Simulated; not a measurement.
## GaP/AlP: band offsets and transmission through a thin layer

Wanted: offsets, T(E) and decay with thickness for GaP/AlP. The lead is GaP zinc blende(001) and the layer set into it AlP zinc blende(001), on a common net of side 3.896 Å (+0.0 % and +0.0 % against typed lattice constants near PBE's). Layer spacings come from each crystal relaxed along the normal on that net, and the joins take bond lengths estimated from both crystals. The first steps treat the bulk crystals alone.

Calculated with an electronic-structure code; PBE DFT, plane waves, PAW files, in the first sound run; inputs show where later runs differ.

Most raw output is cut from this account.

## Step 1: The structure

Symmetry: F-43m, No. 216, cubic system. The conventional cell has a = 5.510 Å, b = 5.510 Å, c = 5.510 Å, α = 90.00°, β = 90.00°, γ = 90.00°. Ga has 4 P at 2.39 Å nearest. Nearest to P lie 4 Ga at 2.39 Å. Farther neighbours are not listed.

## Step 2: Relaxing along the normal, crystal GaP zinc blende(001)

The crystal is held to the common net and relaxed along the normal.

input.yaml reads:

```yaml
crystal:
  lattice:
    - [3.8961583643, 0.0, 0.0]
    - [0.0, 3.8961583643, 0.0]
    - [0.0, 0.0, 5.51]
  atoms:
    - { symbol: Ga, position: [0.0, 0.0, 0.0] }
    - { symbol: P, position: [0.5, 0.0, 0.25] }
    - { symbol: Ga, position: [0.5, 0.5, 0.5] }
    - { symbol: P, position: [0.0, 0.5, 0.75] }
kpoints:
  mp_grid: { grid: [6, 6, 4] }
scf:
  occupations: { method: fixed }
  max_iter: 120
hamiltonian:
  xc: pbe
output: {}
relax:
  f_tol: 0.01
  max_steps: 40
  cell: { fix: [a, b, angles] }
```

On the command line:

```bash
dft run input.yaml --threads 8 --pin off --max-ram 20480MiB --backend cpu --events-out ev --progress --plain --runs-dir out
```

Wall time 1.7 s (8 threads of Arm Neoverse V2, shared host); peak memory 0.39 GiB; 11 s of CPU time.

The steps of the relaxation:

```
step  energy less that of the first step (eV)  largest force component (eV/Å)  pressure (GPa)  volume (Å³)
   1                                   0.0000                          0.0000           -0.16        83.64
   2                                  -0.0002                          0.0000           -0.03        83.50
  3*                                  -0.0001                          0.0000           -0.03        83.50
```

Relaxation steps marked * repeat the geometry before them on a plane-wave basis chosen anew for their cell, so energy and pressure can jump there.

Forces are held to the 16 operations that the run works with; a distortion that breaks them can't arise in this run.

```
     cell as run  before  after  change
           a (Å)   3.896  3.896  -0.0 %
           b (Å)   3.896  3.896  -0.0 %
           c (Å)   5.510  5.500  -0.2 %
volume (Å³/atom)   20.91  20.87  -0.2 %
```

The relaxed structure:

```xyz
4
Lattice="3.8962 0.0000 0.0000 0.0000 3.8962 0.0000 0.0000 0.0000 5.5005" Properties=species:S:1:pos:R:3 pbc="T T T"
Ga    0.0000    0.0000    0.0000
P     1.9481    0.0000    1.3751
Ga    1.9481    1.9481    2.7502
P     0.0000    1.9481    4.1254
```

Numbers from this step:

* free energy: -9079.1085 eV
* Fermi energy: 6.709 eV
* pressure: -0.02764 GPa

## Step 3: Band edges, crystal GaP zinc blende(001)

The band edges of this cell are searched, off the mesh as well.

input.yaml reads:

```yaml
crystal:
  lattice:
    - [3.8961583643, 0.0, 0.0]
    - [0.0, 3.8961583643, 0.0]
    - [0.0, 0.0, 5.5004980447]
  atoms:
    - { symbol: Ga, position: [0.0, 0.0, 0.0] }
    - { symbol: P, position: [0.5, 0.0, 0.25] }
    - { symbol: Ga, position: [0.5, 0.5, 0.5] }
    - { symbol: P, position: [0.0, 0.5, 0.75] }
kpoints:
  mp_grid: { grid: [6, 6, 6] }
  band_path: { path: [VBM, CBM], npoints: 24 }
scf:
  occupations: { method: fixed }
  max_iter: 120
hamiltonian:
  xc: pbe
output:
  eigenvalues: true
checkpoint:
  write: GaP.run
  compress: false
  write_wavefunctions: false
```

It took 3.4 s on 8 threads; peak memory 0.39 GiB.

Numbers from this step:

```yaml
free_energy: -9079.1090 eV
gap_on_the_k_mesh: 1.569 eV
gap_on_path: 1.569 eV, by band count; negative where bands overlap
edge_places_on_path: 0, 0 1/A along the path
```

Levels at VBM (eV): -6.61, -2.59, -2.59, -0.01, -0.01, 0.00, 1.57, 1.70, 1.83, 3.88.

The searched edges give 1.57 eV, as on the mesh.

## Step 4: Relaxing along the normal, crystal AlP zinc blende(001)

System of this step: AlP. It takes space group F-43m (No. 216, cubic). Conventional cell: a = 5.510 Å, b = 5.510 Å, c = 5.510 Å, α = 90.00°, β = 90.00°, γ = 90.00°. Nearest to Al lie 4 P at 2.39 Å. P has 4 Al at 2.39 Å nearest. Farther neighbours are not listed.

input.yaml reads:

```yaml
crystal:
  lattice:
    - [3.8961583643, 0.0, 0.0]
    - [0.0, 3.8961583643, 0.0]
    - [0.0, 0.0, 5.51]
  atoms:
    - { symbol: Al, position: [0.0, 0.0, 0.0] }
    - { symbol: P, position: [0.5, 0.0, 0.25] }
    - { symbol: Al, position: [0.5, 0.5, 0.5] }
    - { symbol: P, position: [0.0, 0.5, 0.75] }
kpoints:
  mp_grid: { grid: [6, 6, 4] }
scf:
  occupations: { method: fixed }
  max_iter: 120
hamiltonian:
  xc: pbe
output: {}
relax:
  f_tol: 0.01
  max_steps: 40
  cell: { fix: [a, b, angles] }
```

Elapsed: 1.1 s, on 8 threads; peak memory 0.41 GiB.

The steps of the relaxation:

```
step  energy less that of the first step (eV)  largest force component (eV/Å)  pressure (GPa)  volume (Å³)
   1                                   0.0000                          0.0000           -0.09        83.64
   2                                  -0.0001                          0.0000           -0.01        83.55
  3*                                  -0.0001                          0.0000           -0.01        83.55
```

Relaxation steps marked * repeat the geometry before them on a plane-wave basis chosen anew for their cell, so energy and pressure can jump there.

The run keeps the 16 symmetry operations that it works with, so distortions that break them were not tested.

```
     cell as run  before  after  change
           a (Å)   3.896  3.896  -0.0 %
           b (Å)   3.896  3.896  -0.0 %
           c (Å)   5.510  5.504  -0.1 %
volume (Å³/atom)   20.91  20.89  -0.1 %
```

Final coordinates:

```cif
data_structure
_symmetry_space_group_name_H-M 'P 1'
_symmetry_Int_Tables_number 1
_cell_length_a 3.8962
_cell_length_b 3.8962
_cell_length_c 5.5042
_cell_angle_alpha 90.000
_cell_angle_beta 90.000
_cell_angle_gamma 90.000
_cell_volume 83.55
loop_
_atom_site_label
_atom_site_type_symbol
_atom_site_fract_x
_atom_site_fract_y
_atom_site_fract_z
_atom_site_occupancy
Al1 Al 0.00000 0.00000 0.00000 1
P2 P 0.50000 0.00000 0.25000 1
Al3 Al 0.50000 0.50000 0.50000 1
P4 P 0.00000 0.50000 0.75000 1
```

This step gave:

* free energy: -2588.8828 eV
* Fermi energy: 4.799 eV
* pressure: -0.007119 GPa

The cell shrank by 0.1 % in volume.

## Step 5: Band edges, crystal AlP zinc blende(001)

The band edges of the next crystal.

input.yaml reads:

```yaml
crystal:
  lattice:
    - [3.8961583643, 0.0, 0.0]
    - [0.0, 3.8961583643, 0.0]
    - [0.0, 0.0, 5.5042306676]
  atoms:
    - { symbol: Al, position: [0.0, 0.0, 0.0] }
    - { symbol: P, position: [0.5, 0.0, 0.25] }
    - { symbol: Al, position: [0.5, 0.5, 0.5] }
    - { symbol: P, position: [0.0, 0.5, 0.75] }
kpoints:
  mp_grid: { grid: [6, 6, 6] }
  band_path: { path: [VBM, CBM], npoints: 24 }
scf:
  occupations: { method: fixed }
  max_iter: 120
hamiltonian:
  xc: pbe
output:
  eigenvalues: true
checkpoint:
  write: AlP.run
  compress: false
  write_wavefunctions: false
```

Wall time 2.3 s (8 threads); peak memory 0.41 GiB; 15 s of CPU time.

This step gave:

```
free energy       : -2588.8829 eV
gap on the k-mesh : 1.625 eV
gap on path       : 1.625 eV, by band count; negative where bands overlap
```

Levels at VBM (eV): -5.21, -2.05, -2.05, 0.00, 0.00, 0.00, 1.63, 2.47, 3.08, 4.52.

The searched edges give 1.63 eV, as on the mesh.

## Step 6: Transmission through the layer, stack GaP 14 / AlP 2, barrier thickness 2.74 Å

This step: PBE DFT, plane waves, PAW files; ballistic transmission by layer matching, the first crystal as both leads.

System of this step: GaP (14) / AlP (2). The cell holds 16 atoms: 8 P, 7 Ga and 1 Al. Its edges and angles: a = 3.896 Å, b = 3.896 Å, c = 22.004 Å, α = 90.0°, β = 90.0°, γ = 90.0°. Regions: 0: GaP, 14 atoms (7 P and 7 Ga); 1: AlP, 2 atoms (1 P and 1 Al). The structure's axis is c.

The layer is set into the first crystal, whose middle serves as both leads. T(E) is solved over a window about the lead's gap, at the wavevectors (0, 0).

input.yaml reads:

```yaml
crystal:
  lattice:
    - [3.8961583643, 0.0, 0.0]
    - [0.0, 3.8961583643, 0.0]
    - [0.0, 0.0, 22.0038221452]
  atoms:
    - { symbol: P, position: [0.5, 0.0, 0.0] }
    - { symbol: Ga, position: [0.5, 0.5, 0.0624948021] }
    - { symbol: P, position: [0.0, 0.5, 0.1249896043] }
    - { symbol: Ga, position: [0.0, 0.0, 0.1874844064] }
    - { symbol: P, position: [0.5, 0.0, 0.2499792085] }
    - { symbol: Ga, position: [0.5, 0.5, 0.3124740107] }
    - { symbol: P, position: [0.0, 0.5, 0.3749688128] }
    - { symbol: Ga, position: [0.0, 0.0, 0.4374636149] }
    - { symbol: P, position: [0.5, 0.0, 0.4999584171] }
    - { symbol: Ga, position: [0.5, 0.5, 0.5624532192] }
    - { symbol: P, position: [0.0, 0.5, 0.6249480213] }
    - { symbol: Ga, position: [0.0, 0.0, 0.6874428235] }
    - { symbol: P, position: [0.5, 0.0, 0.7499376256] }
    - { symbol: Ga, position: [0.5, 0.5, 0.8124324278] }
    - { symbol: P, position: [0.0, 0.5, 0.8753415573] }
    - { symbol: Al, position: [0.0, 0.0, 0.9378787683] }
kpoints:
  mp_grid: { grid: [6, 6, 1] }
scf:
  occupations: { method: fixed }
  max_iter: 120
hamiltonian:
  xc: pbe
output:
  eigenvalues: true
  transmission:
    leads: [[6, 8]]
    kpoints: [[0.0, 0.0]]
    e_range: [-1.5, 3.6]
    de: 0.06
  write_potential: true
  write_density: true
  volumetric_format: npy
```

Wall time 9.7 s (8 threads); peak memory 1.4 GiB.

Numbers from this step:

```
free energy                                     : -33071.3088 eV
Fermi energy                                    : 6.469 eV
gap on the k-mesh                               : 1.593 eV
potential step in the lower lead                : 0.4 meV
slowest decay in the lead, at its filling level : 0.0999 Å⁻¹
```

One spin. Transmission, mean over the listed wavevectors against energy, zero at the highest filled level on the SCF mesh:

```
energy (eV)  transmission, mean over the listed wavevectors
      -1.50                                            2.82
      -1.38                                            2.82
      -1.20                                            2.81
      -1.08                                            2.80
      -0.96                                            2.79
      -0.84                                            2.78
      -0.66                                            2.76
      -0.54                                            2.73
      -0.42                                            2.69
      -0.24                                            2.57
      -0.12                                            2.38
       0.00                                            1.71
       0.18                                               0
       0.30                                               0
       0.42                                               0
       0.54                                               0
       0.72                                               0
       0.84                                               0
       0.96                                               0
       1.14                                               0
       1.26                                               0
       1.38                                               0
       1.56                                               0
       1.68                                           0.674
       1.80                                            1.38
       1.92                                            1.96
       2.10                                            2.22
       2.22                                            2.30
       2.34                                            2.35
       2.52                                            2.38
       2.64                                            2.36
       2.76                                            2.30
       2.94                                           0.979
       3.06                                           0.259
       3.18                                           0.971
       3.30                                           0.992
       3.48                                           1.000
       3.60                                            2.80
```

Lower lead, k parallel (0, 0); values up to 1.5 1/Å, a degenerate pair printed once or twice; energies at which all values exceed this have no row. The Im kz of the slowest decaying states by energy, zero at the highest filled level on the SCF mesh:

```
energy (eV)  decay 1 (Å⁻¹)  decay 2 (Å⁻¹)  decay 3 (Å⁻¹)  decay 4 (Å⁻¹)
     -1.380          0.862              -              -              -
     -1.200          0.836              -              -              -
     -1.020          0.809              -              -              -
     -0.780          0.772              -              -              -
     -0.600          0.744              -              -              -
     -0.420          0.714              -              -              -
     -0.180          0.672              -              -              -
      0.000          0.639              -              -              -
      0.180         0.0535          0.113          0.113          0.605
      0.420         0.0843          0.182          0.555           1.48
      0.600         0.0952          0.214          0.214          0.515
      0.780         0.0999          0.237          0.237          0.471
      1.020         0.0979          0.260          0.405           1.43
      1.200         0.0896          0.272          0.347           1.42
      1.380         0.0736          0.277          0.280           1.41
      1.620         0.0140          0.129          0.287           1.39
      1.800         0.0409          0.289           1.37              -
      1.980          0.288           1.36              -              -
      2.220          0.284           1.34              -              -
      2.400          0.278           1.33              -              -
      2.580          0.269           1.31              -              -
      2.820          0.254           1.29           1.50              -
      3.000         0.0423          0.239           1.28           1.48
      3.180         0.0628          0.220           1.26           1.46
      3.420         0.0425          0.188           1.24           1.24
      3.600          0.156          0.156           1.23           1.41
```

Lower lead, k parallel (0, 0). Re kz of states that move upwards against energy, zero at the highest filled level on the SCF mesh:

```
energy (eV)  channel 1 (Å⁻¹)  channel 2 (Å⁻¹)  channel 3 (Å⁻¹)
      -1.50           -0.551           -0.551           -0.283
      -1.32           -0.497           -0.497           -0.258
      -1.14           -0.446           -0.446           -0.233
      -0.96           -0.396           -0.396           -0.208
      -0.78           -0.346           -0.346           -0.181
      -0.60           -0.295           -0.295           -0.155
      -0.42           -0.242           -0.242           -0.126
      -0.24           -0.184           -0.184          -0.0952
      -0.12           -0.137           -0.137          -0.0712
       0.00          -0.0728          -0.0728          -0.0393
       0.06                -                -                -
       0.24                -                -                -
       0.42                -                -                -
       0.60                -                -                -
       0.78                -                -                -
       0.96                -                -                -
       1.14                -                -                -
       1.32                -                -                -
       1.50                -                -                -
       1.68           0.0378                -                -
       1.86           -0.751           0.0842                -
       2.04            -1.04           -0.657            0.119
       2.22           -0.968           -0.583            0.150
       2.34           -0.929           -0.539            0.170
       2.52           -0.876           -0.478            0.201
       2.70           -0.828           -0.419            0.234
       2.88           -0.783           -0.352            0.279
       3.06           -0.739                -                -
       3.24           -0.696                -                -
       3.42           -0.652                -                -
       3.60           -0.604           -0.211            0.347
```

At the listed wavevectors the lead's channels close after -0.00 eV and open again at +1.68 eV (grid energies). At +1.88 eV, 0.2 eV over the upper of these grid energies, the mean transmission is 1.7, and at -0.20 eV it is 2.5. In the worse lead the potential repeats within 0.4 meV, which the program lets pass.

(Part 1 of 3 ends here.)

[Logs are printed without paths, hosts, clocks, repeated set-up lines and the standing remarks that a program may print on its own settings, such as how far it seeks lower states.]

[Hosts, paths, dates, database ids (printed as entryN), source tags and the programs' standing remarks are cut or masked in the printed files.]
